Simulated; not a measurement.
Computed results, one entry a study.

### Localised basis functions on random alloy of the zinc-blende GaP-InP line, x = 0.125 (64 atoms)

The cell holds 64 atoms: 28 Ga, 32 P and 4 In. Its edges and angles: a = 11.133 Å, b = 11.133 Å, c = 11.133 Å, α = 90.0°, β = 90.0°, γ = 90.0°. It derives from GaP (zinc-blende GaP-InP) and InP, repeated 2×2×2. zinc-blende GaP-InP: 64 atoms, 4 of 32 Ga sites given to In at random, cell and internal coordinates interpolated linearly between the end members (Vegard's rule); not relaxed, displaced by a Gaussian of 0.02 A. Lattice constants are starting values near those of PBE.

```
method                                           : Kohn-Sham DFT, PBE, PAW (set soft_2), plane waves (and 3 further levels or steps)
program                                          : unnamed code
settings of one run                              : cutoff 420 eV, 1×1×1 k-mesh, fixed occupations, threads 4, repeats 1×1×1, PAW set soft 2
cost                                             : 13 runs, 27 min in all on 4 threads of Intel Xeon Platinum 8488C (Sapphire Rapids), shared host (the runs of this entry)
notes                                            : One k-point samples the zone, so gaps and level spacings can miss the band edges. The geometry was built by rule, was displaced at random and isn’t relaxed at this level: its force components are 0.51 eV/Å r.m.s. The host structure and its lattice constant were typed by rule, without a check against the phase diagram. Only the Γ point is sampled, in a cell whose shortest periodic width is 11 Å.
free energy per atom                             : -2383.0693 eV/atom
density                                          : 4.095 g/cm³
pressure                                         : 0.7557 GPa
r.m.s. force component                           : 0.5114 eV/Å
spacing of highest filled and lowest empty level : 1.272 eV
wall time of the 12 DFT runs                     : 27 min
```

Against plane waves at 750 eV, the forces differ by 0.21 meV/Å (0.041 %) with support functions medium, and by 0.014 meV/Å in the closest run (support functions high). Basis.xc_grid = 3 had no effect here: forces stay within 0.002 meV/Å and the energy within 0.002 meV/atom.

[Logs are printed without paths, hosts, clocks, repeated set-up lines and the standing remarks that a program may print on its own settings, such as how far it seeks lower states.]

[Hosts, paths, dates, database ids (printed as entryN), source tags and the programs' standing remarks are cut or masked in the printed files.]
